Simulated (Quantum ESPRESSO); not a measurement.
# Simulated XPS, UPS and emission spectra of MnO2, part 10 of 28

What would valence photoemission of MnO2 look like, and what sets its shape?

Quantum ESPRESSO 7.5; DFT, PBE, plane waves, ultrasoft GBRV pseudopotentials, scalar-relativistic (the session's first sound run).

So far, absolute magnetization (μB): step 2 (the base run: self-consistent run) 6.19; step 6 (PBE+U ultrasoft GBRV) 6.87; step 10 (PBE+U ultrasoft GBRV, other starting moments) 6.43.

## 11. Antiparallel moments: bands

Level of this step: DFT, PBE+U, plane waves, ultrasoft GBRV pseudopotentials, scalar-relativistic (Quantum ESPRESSO).

bands.in

```
&control
  calculation = 'bands'
  prefix = 'pes'
  outdir = './tmp'
  pseudo_dir = './pp'
  verbosity = 'high'
/
&system
  ibrav = 0
  nat = 6
  ntyp = 3
  ecutwfc = 40.0
  ecutrho = 200.0
  occupations = 'smearing'
  nbnd = 45
  smearing = 'fd'
  degauss = 0.00147
  nspin = 2
  starting_magnetization(1) = 0.267
  starting_magnetization(2) = -0.267
/
&electrons
  conv_thr = 3.6e-08
  mixing_beta = 0.3
  electron_maxstep = 120
  diago_full_acc = .true.
/
ATOMIC_SPECIES
Mn 54.9380 mn_pbe_v1.5.uspp.F.UPF
Mn1 54.9380 mn_pbe_v1.5.uspp.F.UPF
O 15.9990 o_pbe_v1.2.uspp.F.UPF
CELL_PARAMETERS angstrom
 4.398300000 0.000000000 0.000000000
 0.000000000 4.398300000 0.000000000
 0.000000000 0.000000000 2.873000000
ATOMIC_POSITIONS crystal
Mn 0.500000000 0.500000000 0.500000000
Mn1 0.000000000 0.000000000 0.000000000
O 0.805150000 0.194850000 0.500000000
O 0.694850000 0.694850000 0.000000000
O 0.194850000 0.805150000 0.500000000
O 0.305150000 0.305150000 0.000000000
K_POINTS crystal
93
 0.00000000 0.00000000 0.00000000 1
 0.00000000 0.05000000 0.00000000 1
 0.00000000 0.10000000 0.00000000 1
 0.00000000 0.15000000 0.00000000 1
 0.00000000 0.20000000 0.00000000 1
 0.00000000 0.25000000 0.00000000 1
 ! [... 85 more points ...]
 0.50000000 0.50000000 0.45000000 1
 0.50000000 0.50000000 0.50000000 1
HUBBARD (ortho-atomic)
U Mn-3d 3.9
U Mn1-3d 3.9
```

Command:

```sh
$ OMP_NUM_THREADS=1 mpirun -n 4 pw.x -nk 4 -in bands.in > bands.out
```

The program printed:

```text
[banner, memory and clock lines left out]
Program PWSCF v.7.5 starts

          URL

     Atomic positions and unit cell read from directory:
     ./tmp/pes.save/

     Message from routine setup:
     using ibrav=0 with symmetry is DISCOURAGED, use correct ibrav instead

     G-vector sticks info

     bravais-lattice index     =            0
     lattice parameter (alat)  =       8.3116  a.u.
     unit-cell volume          =     375.0610 (a.u.)^3
     number of atoms/cell      =            6
     number of atomic types    =            3
     number of electrons       =        54.00
     number of Kohn-Sham states=           45
     kinetic-energy cutoff     =      40.0000  Ry
     charge density cutoff     =     200.0000  Ry
     Exchange-correlation= SLA  PW   PBE  PBE
                           (   1   4   3   4   0   0   0)
     Hubbard projectors: ortho-atomic
     Hubbard parameters of DFT+U (Dudarev formulation) in eV:
     U(Mn-3d) =  3.9000
     U(Mn1-3d) =  3.9000

     Internal variables: lda_plus_u =T, lda_plus_u_kind = 0

     Internal variables: orbital_resolved =F, hub_pot_fix =F, apply_U = F

     celldm(1)=   8.311582  celldm(2)=   0.000000  celldm(3)=   0.000000
     celldm(4)=   0.000000  celldm(5)=   0.000000  celldm(6)=   0.000000

     crystal axes: (cart. coord. in units of alat)
               a(1) = (   1.000000   0.000000   0.000000 )
               a(2) = (   0.000000   1.000000   0.000000 )
               a(3) = (   0.000000   0.000000   0.653207 )

     reciprocal axes: (cart. coord. in units 2 pi/alat)
               b(1) = (  1.000000  0.000000  0.000000 )
               b(2) = (  0.000000  1.000000  0.000000 )
               b(3) = (  0.000000  0.000000  1.530908 )

     PseudoPot. # 1 for Mn read from file:
     ./pp/mn_pbe_v1.5.uspp.F.UPF
     Pseudo is Ultrasoft + core correction, Zval = 15.0
     Generated by new atomic code, or converted to UPF format
     Using radial grid of  859 points,  6 beta functions with:
                l(1) =   0
                l(2) =   0
                l(3) =   1
[...]
Q(r) pseudized with  8 coefficients,  rinner =    0.950   0.950   0.950
                                                       0.950   0.950

     PseudoPot. # 2 for Mn read from file:
     ./pp/mn_pbe_v1.5.uspp.F.UPF
     Pseudo is Ultrasoft + core correction, Zval = 15.0
     Generated by new atomic code, or converted to UPF format
     Using radial grid of  859 points,  6 beta functions with:
[...]
Q(r) pseudized with  8 coefficients,  rinner =    0.950   0.950   0.950
                                                       0.950   0.950

     PseudoPot. # 3 for O  read from file:
     ./pp/o_pbe_v1.2.uspp.F.UPF
     Pseudo is Ultrasoft + core correction, Zval =  6.0
     Generated by new atomic code, or converted to UPF format
[...]
Dynamical RAM for                 wfc:       1.10 MB

     Dynamical RAM for     wfc (w. buffer):       1.10 MB

     Dynamical RAM for             U proj.:       0.24 MB

     Dynamical RAM for  U proj. (w. buff.):       0.24 MB

     Dynamical RAM for           str. fact:       0.82 MB

     Dynamical RAM for           local pot:       0.00 MB

     Dynamical RAM for          nlocal pot:       2.15 MB

     Dynamical RAM for                qrad:       3.41 MB

     Dynamical RAM for          rho,v,vnew:       3.48 MB

     Dynamical RAM for           G-vectors:       1.13 MB

     Dynamical RAM for          h,s,v(r/c):       0.37 MB

     Dynamical RAM for          <psi|beta>:       0.06 MB

     Dynamical RAM for                 psi:       2.20 MB

     Dynamical RAM for                hpsi:       2.20 MB

     Dynamical RAM for                spsi:       2.20 MB

     Dynamical RAM for      wfcinit/wfcrot:       2.25 MB

     Dynamical RAM for           addusdens:      13.51 MB

     Check: negative core charge=   -0.000051
     Generating pointlists ...
     new r_m :   0.1763 (alat units)  1.4651 (a.u.) for type    1
     new r_m :   0.1763 (alat units)  1.4651 (a.u.) for type    2
     new r_m :   0.1763 (alat units)  1.4651 (a.u.) for type    3

     The potential is recalculated from file :
     ./tmp/pes.save/charge-density

     negative rho (up, down):  2.504E-04 0.000E+00

     HUBBARD ENERGY =    0.3682  (Ry)

     STARTING HUBBARD OCCUPATIONS:

     =================== HUBBARD OCCUPATIONS ===================
     ------------------------ ATOM    1 ------------------------
     Tr[ns(  1)] (up, down, total) =   3.99362  1.01832  5.01193
     Atomic magnetic moment for atom   1 =   2.97530
     SPIN  1
     eigenvalues:
       0.503  0.513  0.991  0.993  0.993
     eigenvectors (columns):
       0.540  0.000 -0.842 -0.000  0.000
      -0.000  0.707  0.000 -0.707 -0.000
[...]
occupation matrix ns (before diag.):
[...]
SPIN  2
     eigenvalues:
[...]
eigenvectors (columns):
[...]
occupation matrix ns (before diag.):
[...]
------------------------ ATOM    2 ------------------------
     Tr[ns(  2)] (up, down, total) =   1.01834  3.99359  5.01193
     Atomic magnetic moment for atom   2 =  -2.97524
     SPIN  1
     eigenvalues:
[...]
eigenvectors (columns):
[...]
occupation matrix ns (before diag.):
[...]
SPIN  2
     eigenvalues:
[...]
eigenvectors (columns):
[...]
occupation matrix ns (before diag.):
[...]
-0.000  0.000  0.000  0.993 -0.000
       0.222  0.000  0.000 -0.000  0.645

     Number of occupied Hubbard levels =   10.0239

     Atomic wfc used for Hubbard projectors are orthogonalized

     Starting wfcs are   42 randomized atomic wfcs +    3 random wfcs

     Band Structure Calculation
     Davidson diagonalization with overlap

     Computing kpt #:     1  of    47 on this pool

     Computing kpt #:     2  of    47 on this pool
MPI_ABORT was invoked on rank 1 in communicator MPI_COMM_WORLD
  Errorcode: 178

NOTE: invoking MPI_ABORT causes Open MPI to kill all MPI processes.
You may or may not see output from other processes, depending on
exactly when Open MPI kills them.

"abort". This may have caused other processes in the application to be
terminated by signals sent by prterun (as reported here).
```

Elapsed: 3.3 s, on 4 MPI ranks of Arm Neoverse V2, shared host.

The run ended with an error.

(Part 10 of 28 ends here.)

[Logs are printed without paths, hosts, clocks, repeated set-up lines and the standing remarks that a program may print on its own settings, such as how far it seeks lower states.]

[Hosts, paths, dates, database ids (printed as entryN), source tags and the programs' standing remarks are cut or masked in the printed files.]

[Maps of the electrostatic potential energy from the unnamed code leave out the sawtooth potential of an applied field or a dipole correction, so their vacuum need not be flat; work functions include it.]

[Peak lists hold at most the 14 tallest peaks of each spectrum; further lines can be left out.]
